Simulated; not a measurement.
# Sc2CCl2 MXene monolayer in a perpendicular field, part 2 of 2

Aim: how the Sc2CCl2 MXene monolayer screens a field along its normal, and what the field does to its bands. A positive field points along +c.

Plane-wave DFT, PBE-D3(BJ), built-in PAW.

So far. Step 2 (Relaxing the slab): The lattice constant a goes from 3.226 to 3.413 Å.

## 3. Single point, field 0

A sawtooth potential applies the field, turning back in the middle of the vacuum. With the dipole correction the typed value is the field outside the slab. The induced dipole is small, so the SCF threshold is tight.

The cell differs from the one that the last finished run ended in (c 43.029 → 23.793 Å).

input.yaml

```yaml
crystal:
  lattice:
    - [3.4128559669, 0.0, 0.0]
    - [-1.7064279835, 2.9556199668, 0.0]
    - [0.0, 0.0, 23.7925409506]
  atoms:
    - { symbol: Cl, position: [0.3333333333, 0.6666666667, 0.3782698123] }
    - { symbol: Sc, position: [0.6666666667, 0.3333333333, 0.4484675377] }
    - { symbol: C, position: [0.0, 0.0, 0.5] }
    - { symbol: Sc, position: [0.3333333333, 0.6666666667, 0.5515324623] }
    - { symbol: Cl, position: [0.6666666667, 0.3333333333, 0.6217301877] }
kpoints:
  mp_grid: { grid: [18, 18, 1] }
  band_path:
    path: [[0, 0, 0], [0.5, 0, 0], [0.33333333, 0.33333333, 0], [0, 0, 0]]
    npoints: 16
hamiltonian:
  xc: pbe
  dispersion: d3bj
scf:
  occupations: { method: fermi_dirac, width: 0.02585 }
  convergence: { dr2_threshold: 1.0e-10 }
efield:
  axis: 3
  dipole_correction: true
  ramp_position: 0.97
  ramp_width: 0.06
  amplitude: 0
output:
  dos: { projected: true, e_range: [-6, 5] }
  write_potential: true
  write_density: true
  volumetric_format: npy
  elf: true
```

The run is started by

```sh
$ dft run input.yaml --threads 2 --pin off --max-ram 3072MiB --backend cpu --events-out ev --progress --plain --runs-dir out
```

Numbers of over 12 decimals in the logs are rounded to 6 here.

Output:

```text
[...]
Crystal: 5 atoms, lattice volume = 239.998 Å³
Basis set: ecut = 420 eV, 4687 PW (Γ)
Bands: 25, of which v1, the nominal top of the filled ones, is band 20 counted from 1 (19 counted from 0)
Symmetry: 6 space group operations
k-points: 37 of 324 (time reversal used)
[...]
SCF iter   1: F=—  HF=-6690.611285 eV  |F-HF|=—  |Δ(HF+E_count)|=         —  Δρ=2.15e-3  dr2=3.77e-2  ethr=1.77e-3  p=0.000 e·Å  D=4.41e-14 V/Å  ΔV_dip=-0.00 eV  dr2_dipole=6.52e-9  V_vac-E_F(+/−)=5.95/5.95 eV  ⟨swp⟩=6.2  Hψ=4453  notcnv=0
efield: sawtooth ramp at fractional position 0.9700 (set: `efield.ramp_position`, or a place that a band, a saddle search or an elastic batch's reference lends), width 0.0600; the density the first Hamiltonian is built on has a dipole p = 0.000 e·Å; the dipole correction subtracts the counter field D = 4.41e-14 V/Å, which shifts the + side's vacuum level by -0.00 eV against the − side's; the planar-averaged density in the ramp window peaks in size at 1.8e-6 e/Å³
[...]
SCF iter   2: F=—  HF=-6690.617574 eV  |F-HF|=—  |Δ(HF+E_count)|=   6.29e-3  Δρ=2.56e-3  dr2=5.70e-2  ethr=9.43e-5  p=0.000 e·Å  D=4.96e-5 V/Å  ΔV_dip=-0.00 eV  dr2_dipole=2.43e-7  V_vac-E_F(+/−)=5.33/5.33 eV  ⟨swp⟩=3.2  Hψ=1894  notcnv=0  defer=32
[...]
SCF iter  14: F=-6690.607138 eV  HF=-6690.607138 eV  |F-HF|=1.64e-11  |Δ(HF+E_count)|=  1.18e-11  Δρ=4.50e-8  dr2=4.59e-12  ethr=1.00e-12  p=0.000 e·Å  D=4.50e-8 V/Å  ΔV_dip=-0.00 eV  dr2_dipole=1.69e-13  V_vac-E_F(+/−)=5.52/5.52 eV  ⟨swp⟩=2.1  Hψ=1754  notcnv=0
SCF 1 converged in 14 iterations: F = -6690.607138 eV  dr2 = 4.59e-12
[...]
NSCF: frozen V_eff on 49 k-points
efield: sawtooth ramp at fractional position 0.9700 (kept from the solve that this one continues, or follows in the run), width 0.0600; the density the first Hamiltonian is built on has a dipole p = 0.000 e·Å; the dipole correction subtracts the counter field D = 4.50e-8 V/Å, which shifts the + side's vacuum level by -0.00 eV against the − side's; the planar-averaged density in the ramp window peaks in size at 4.4e-7 e/Å³
[...]
SCF converged after 14 iterations
Free energy (F): -6690.607138 eV
[...]
Internal energy: -6690.607138 eV  (E = F + TS)
E sigma→0 (E₀):  -6690.607138 eV
Fermi energy:    -0.507771 eV
Dipole field:    D = -0.000000 V/Å  (p = -0.000001 e·Å, saw-weighted, corrected)
Work function:   Φ+ = 5.5178 eV   Φ− = 5.5178 eV
Levels:          The Fermi level and band energies are counted from a zero that moves with the ramp; work functions are not
[...]
--- Band table (eV; the first three rows and the last of 37) ---
  k-point 0: bands = [... 16 lower, -3.1675, -1.8807, -0.9394, -0.9394, 1.5773, 1.5773, 1.8269, 2.9598, ... 1 higher]
  k-point 1: bands = [... 16 lower, -3.1861, -1.8572, -1.0517, -0.9675, 1.5214, 1.6298, 1.8552, 2.9141, ... 1 higher]
  k-point 2: bands = [... 16 lower, -3.2395, -1.8147, -1.3220, -1.0362, 1.3403, 1.7755, 1.9521, 2.8501, ... 1 higher]
  k-point 36: bands = [... 16 lower, -4.3980, -2.4463, -2.4463, -1.5108, 2.0700, 2.3933, 2.3933, 3.4093, ... 1 higher]
```

Run time: 22 s. Hardware: 2 threads of Arm Neoverse V2, shared host; peak memory 0.56 GiB; 44 s of CPU time.

This step gave:

| Item | Value |
| --- | --- |
| dipole along the normal | -6.10e-7 e·Å |
| gap along the path | 0.8627 eV |
| smallest direct gap along the path | 1.150 eV |
| ionisation energy, upper face | 5.949 eV |
| electron affinity, upper face | 5.087 eV |
| gap, the smaller of path and mesh | 0.8627 eV |

Running mean over a fixed 2.5 Å (it still follows the layers) of the planar mean; the ramp of the sawtooth is left out. The electron's electrostatic potential energy less the Fermi level by z:

```
z (Å)  electron's electrostatic potential energy less the Fermi level (eV)
  3.0                                                                 5.52
  3.5                                                                 5.52
  4.0                                                                 5.52
  4.5                                                                 5.52
  5.0                                                                 5.52
  5.5                                                                 5.52
  6.0                                                                 5.50
  6.5                                                                 5.44
  7.0                                                                 5.09
  7.5                                                                 3.56
  8.0                                                                 1.12
  8.5                                                               -0.881
  9.0                                                                -2.87
  9.5                                                                -5.70
 10.0                                                                -6.98
 10.5                                                                -6.68
 11.0                                                                -6.88
 11.5                                                                -7.11
 12.0                                                                -7.17
 12.5                                                                -7.04
 13.0                                                                -6.74
 13.5                                                                -6.79
 14.0                                                                -6.79
 14.5                                                                -4.51
 15.0                                                                -1.92
 15.5                                                               -0.143
 16.0                                                                 2.15
 16.5                                                                 4.39
 17.0                                                                 5.31
 17.5                                                                 5.48
 18.0                                                                 5.51
 18.5                                                                 5.52
 19.0                                                                 5.52
 19.5                                                                 5.52
 20.0                                                                 5.52
 20.5                                                                 5.52
```

The density of states has structure finer than the step of the table below, so its rows give means over 0.2 eV, whole bins alone (the curve runs from -6 to 2.41 eV). Peaks (eV: height): -4.95: 6.86, -4.46: 6.65, -4.13: 14.5, -3.96: 11.0, -1.29: 9.05, -1.23: 15.7, -1.12: 9.52.

Table of density of states by energy, zero at the Fermi level of the run, which the smearing sets inside the gap; means over each step:

```
energy (eV)  density of states (states/eV a cell)
       -5.6                                     0
       -5.4                                  1.01
       -5.2                                  2.91
       -5.0                                  5.12
       -4.8                                  3.76
       -4.6                                  2.82
       -4.4                                  4.11
       -4.2                                  8.54
       -4.0                                  8.67
       -3.8                                  3.16
       -3.6                                  2.93
       -3.4                                  4.14
       -3.2                                  5.38
       -3.0                                  4.15
       -2.8                                  2.13
       -2.6                                 0.165
       -2.4                                     0
       -2.2                                  2.34
       -2.0                                  3.08
       -1.8                                  1.74
       -1.6                                  1.72
       -1.4                                  2.59
       -1.2                                  8.06
       -1.0                                  4.45
       -0.8                                  3.57
       -0.6                                  1.60
       -0.4                                 0.289
       -0.2                                     0
        0.0                                     0
        0.2                                     0
        0.4                                 0.141
        0.6                                 0.844
        0.8                                 0.941
        1.0                                  1.06
        1.2                                  1.19
        1.4                                  1.38
        1.6                                  1.85
        1.8                                  1.22
        2.0                                 0.781
        2.2                                  2.27
```

Projected DOS per atom over height of the atomic layer and energy from the Fermi level. Layers: Cl Sc C Sc Cl from below.

Values in states/eV, 22 rows by 5 columns, each cell a mean:
```
0.06 1.02 0.05 1.02 0.06
0.03 0.47 0.05 0.47 0.03
0.05 0.69 0.08 0.69 0.05
0.03 0.49 0.05 0.49 0.03
0.02 0.41 0.03 0.41 0.02
0.00 0.06 0.00 0.06 0.00
0.00 0.00 0.00 0.00 0.00
0.04 0.10 0.29 0.10 0.04
0.09 0.59 1.70 0.59 0.09
0.31 1.21 3.64 1.21 0.31
0.07 0.32 0.97 0.32 0.07
0.21 0.40 1.42 0.40 0.21
0.07 0.10 0.38 0.10 0.07
0.68 0.09 0.02 0.09 0.68
2.13 0.25 0.06 0.25 2.13
1.54 0.16 0.05 0.16 1.54
2.72 0.32 0.14 0.32 2.72
2.76 0.42 0.30 0.42 2.76
1.28 0.21 0.11 0.21 1.28
1.83 0.29 0.10 0.29 1.83
0.37 0.07 0.03 0.07 0.37
0.00 0.00 0.00 0.00 0.00
```
Columns: height of the atomic layer (Å) from 9 to 14.8 (not evenly spaced); rows upwards: energy from the Fermi level (eV) from -5.96 to 2.41.

The electronic bands at the labelled points (eV, zero at the Fermi level of the run, which the smearing sets inside the gap):

```
  point  band 17  band 18  band 19  band 20  band 21  band 22  band 23  band 24
      Γ    -2.66    -1.37    -0.43    -0.43     2.08     2.08     2.33     3.47
halfway    -2.96    -1.55    -1.24    -0.69     1.14     2.86     2.90     3.48
      M    -3.23    -2.27    -1.13    -0.72     0.43     3.45     3.86     4.09
halfway    -3.75    -2.18    -1.35    -1.07     1.35     3.35     3.62     3.70
      K    -3.89    -1.94    -1.94    -1.00     2.58     2.90     2.90     3.92
halfway    -3.21    -1.64    -1.25    -0.98     1.67     2.08     3.37     3.64
      Γ    -2.66    -1.37    -0.43    -0.43     2.08     2.08     2.33     3.47
```

ELF in the ca plane at fractional y = 0.333, with atoms of Sc and Cl within 0.2 Å of it. It is the smooth field of the valence electrons, not physical close to the nuclei.

Ten even steps from '0' (0.00) to '9' (0.89), each cell a mean:
```
00000000000002455312431354101589998631000000
00000000000000011037775112113898899852000000
00000000000000000057237201115885499863100000
00000000000000000047567111114897699852000000
00000000000001233115773133102799999741000000
00000000000013577520112564100268886410000000
00000000000136889851136874110013321000000000
00000000000136899862147874110001000000000000
00000000000025788731014774100146653200000000
```
Columns run along c (16.0 Å, from fractional 0.14 to 0.81 of the cell), rows up along a (3.4 Å). Atoms in or near the plane, at fractional coordinates: Sc at (0.45, 0.67), Cl at (0.62, 0.67).

Valence density in the ca plane at fractional y = 0.333, with atoms of Sc and Cl within 0.2 Å of it. It is the smooth field of the valence electrons, not physical close to the nuclei.

Ten steps, logarithmic in the rise over the least value, from '0' (0.0 e/Å³) to '9' (7.1 e/Å³), each cell a mean:
```
00000000000001122224553332222345543100000000
00000000000000011247886322112466664200000000
00000000000000001258998421113565465310000000
00000000000000011258997421112466665210000000
00000000000000112236775322212456654200000000
00000000000001233322333333222234432100000000
00000000000001344332223343332222211000000000
00000000000001344432223444333211110000000000
00000000000001233322223333332223321000000000
```
Columns run along c (16.0 Å, from fractional 0.14 to 0.81 of the cell), rows up along a (3.4 Å). Atoms in or near the plane, at fractional coordinates: Sc at (0.45, 0.67), Cl at (0.62, 0.67).

Electrostatic potential energy in the ca plane at fractional y = 0.333, with atoms of Sc and Cl within 0.2 Å of it. With pseudopotentials it is smooth inside the atoms' cores, unlike the true potential.

Values in eV, 5 rows by 16 columns, each cell a mean:
```
  5   5   5   5   5   3  -5 -26  -6   0  -2 -22  -5   5   5   5
  5   5   5   5   5   3 -11 -48 -17   2  -3 -46 -19   5   5   5
  5   5   5   5   5   3  -5 -28  -7   1  -2 -24  -6   5   5   5
  5   5   5   5   5   1  -1  -2   1  -4  -5   1   4   5   5   5
  5   5   5   5   5   0  -1  -1   1  -4  -5   1   4   5   5   5
```
Columns run along c (16.0 Å, from fractional 0.14 to 0.81 of the cell; values clipped at the 3rd and 97th percentile), rows up along a (3.4 Å). Atoms in or near the plane, at fractional coordinates: Sc at (0.45, 0.67), Cl at (0.62, 0.67).

The gap is 0.86 eV, with the valence edge 5.95 eV and the conduction edge 5.09 eV under the upper vacuum level.

## 4. Single point, field 0.1 V/Å

input.yaml: that of step 3 with these lines changed.

```diff
@@ -27,5 +27,4 @@
   ramp_width: 0.06
-  amplitude: 0
+  amplitude: 0.1
 output:
-  dos: { projected: true, e_range: [-6, 5] }
   write_potential: true
@@ -33,2 +32 @@
   volumetric_format: npy
-  elf: true
```

Output:

```text
[...]
Crystal: 5 atoms, lattice volume = 239.998 Å³
Basis set: ecut = 420 eV, 4687 PW (Γ)
Bands: 25, of which v1, the nominal top of the filled ones, is band 20 counted from 1 (19 counted from 0)
Symmetry: 6 space group operations
k-points: 37 of 324 (time reversal used)
[...]
k-point 0: bands = [... 16 lower, -3.1627, -1.8808, -0.9396, -0.9396, 1.5770, 1.5770, 1.8265, 2.9595, ... 1 higher]
  k-point 1: bands = [... 16 lower, -3.1810, -1.8573, -1.0519, -0.9676, 1.5211, 1.6295, 1.8548, 2.9137, ... 1 higher]
  k-point 2: bands = [... 16 lower, -3.2332, -1.8148, -1.3222, -1.0364, 1.3401, 1.7753, 1.9517, 2.8495, ... 1 higher]
  k-point 36: bands = [... 16 lower, -4.3616, -2.4472, -2.4457, -1.5110, 2.0696, 2.3914, 2.3946, 3.4091, ... 1 higher]
[key lines of the parts left out:]
SCF converged after 14 iterations
Free energy (F): -6690.609051 eV
Fermi energy:    -0.507971 eV
Dipole field:    D = 0.028838 V/Å  (p = 0.038248 e·Å, saw-weighted, corrected)
```

Elapsed: 24 s, on 2 threads; peak memory 0.55 GiB.

The dipole is 0.0382 e·Å, and the gap 0.863 eV.

## 5. Atoms held, field -0.1 V/Å

input.yaml: that of step 4 with these lines changed.

```diff
@@ -27,3 +27,3 @@
   ramp_width: 0.06
-  amplitude: 0.1
+  amplitude: -0.1
 output:
```

Output:

```text
[...]
Crystal: 5 atoms, lattice volume = 239.998 Å³
Basis set: ecut = 420 eV, 4687 PW (Γ)
Bands: 25, of which v1, the nominal top of the filled ones, is band 20 counted from 1 (19 counted from 0)
Symmetry: 6 space group operations
k-points: 37 of 324 (time reversal used)
[...]
k-point 0: bands = [... 16 lower, -3.1627, -1.8808, -0.9396, -0.9396, 1.5770, 1.5770, 1.8265, 2.9595, ... 1 higher]
  k-point 1: bands = [... 16 lower, -3.1810, -1.8573, -1.0519, -0.9676, 1.5211, 1.6295, 1.8548, 2.9137, ... 1 higher]
  k-point 2: bands = [... 16 lower, -3.2332, -1.8148, -1.3222, -1.0364, 1.3401, 1.7753, 1.9517, 2.8495, ... 1 higher]
  k-point 36: bands = [... 16 lower, -4.3616, -2.4472, -2.4457, -1.5110, 2.0696, 2.3914, 2.3946, 3.4091, ... 1 higher]
[key lines of the parts left out:]
SCF converged after 14 iterations
Free energy (F): -6690.609051 eV
Fermi energy:    -0.507971 eV
Dipole field:    D = -0.028839 V/Å  (p = -0.038249 e·Å, saw-weighted, corrected)
```

The job ended after 24 s (2 threads; peak memory 0.55 GiB; 47 s of CPU time).

The dipole is -0.0382 e·Å, and the gap 0.863 eV.

## 6. Response, atoms held

This step: plane-wave DFT, PBE-D3(BJ), built-in PAW; response to a field along the normal, atoms held.

The dipoles give the slope, and the difference of two potentials shows where the field is screened.

This step gave:

- equivalent conductor thickness p/(ε₀AE): 6.861 Å
- distance between the outer atoms: 5.793 Å

Table of dipole of the cell by applied field:

```
applied field (V/Å)  dipole of the cell (e·Å)
            -0.1000                   -0.0382
             0.0000                   -6.1e-7
             0.1000                    0.0382
```

Local field over the applied field, running mean. From the potentials at -0.1 and 0.1 V/Å; running mean over 2.5 Å. Local field over applied field against z:

```
z (Å)  local field over applied field
    5                           0.999
    6                           0.985
    7                           0.872
    8                           0.561
    9                           0.271
   10                           0.151
   11                           0.108
   12                          0.0578
   13                           0.118
   14                           0.165
   15                           0.316
   16                           0.633
   17                           0.913
   18                           0.991
   19                           0.999
```

The induced electron density oscillates, so the rows of the table below give means over windows of 1 Å about each position, cut where the curve ends. Its maxima inside the range that stand out by 2 % of the span (Å: e/Å³ per V/Å): 8.2: 0.00383, 10.7: 0.00182, 12.0: 1.3e-4, 14.0: 0.00152. Its minima: 9.8: -0.00152, 11.7: -1.3e-4, 13.1: -0.00182, 15.6: -0.00383.

Electrons, planar mean, per unit field. Table of induced electron density by z; means over each step:

```
z (Å)  induced electron density (e/Å³ per V/Å)
    5                                   6.0e-6
    6                                   7.8e-5
    7                                   7.7e-4
    8                                  0.00310
    9                                   9.7e-4
   10                                  -5.9e-4
   11                                  0.00110
   12                                  -7.7e-5
   13                                 -0.00119
   14                                   8.0e-4
   15                                 -0.00169
   16                                 -0.00274
   17                                  -4.9e-4
   18                                  -4.7e-5
   19                                  -3.6e-6
```

The smaller of the gaps on the path and on the k-mesh, counted as 0 under 0.03 eV. The gap stays at 0.863 eV for applied field from -0.1 to 0.1 V/Å.

By hand: between -0.1 and 0.1 V/Å the dipole changes by 0.07650 e·Å, a slope of 0.3825 e·Å²/V. A perfect conductor of thickness t has p = ε₀AEt, so t = 180.95 × 0.3825 / 10.087 = 6.86 Å (e/ε₀ = 180.95 V·Å, A in Å²).

The induced dipole is that of a conductor 6.86 Å thick.

## 7. Outcome

* gap without field: 0.863 eV
* ionisation energy, upper face: 5.95 eV
* electron affinity, upper face: 5.09 eV
* equivalent conductor thickness, atoms held: 6.86 Å

What this shows: The induced dipole equals that of a perfect conductor 6.86 Å thick, while the outer atoms lie 5.79 Å apart; an out-of-plane ε follows only once a thickness t is chosen, by 1 − 1/ε = 6.86 Å / t. The gap stays within 0.01 eV of 0.86 eV over the fields run, up to 0.1 V/Å in size. Semilocal functionals give gaps that are too small, and excitons are not included. The MXene's terminations sit over the metal atoms of its far layer; the site over carbon or nitrogen, which some compounds prefer, was not run.

[Logs are printed without paths, hosts, clocks, repeated set-up lines and the standing remarks that a program may print on its own settings, such as how far it seeks lower states.]

[Hosts, paths, dates, database ids (printed as entryN), source tags and the programs' standing remarks are cut or masked in the printed files.]

[Maps of the electrostatic potential energy from the program leave out the sawtooth potential of an applied field or a dipole correction, so their vacuum need not be flat; planar profiles and work functions include it.]
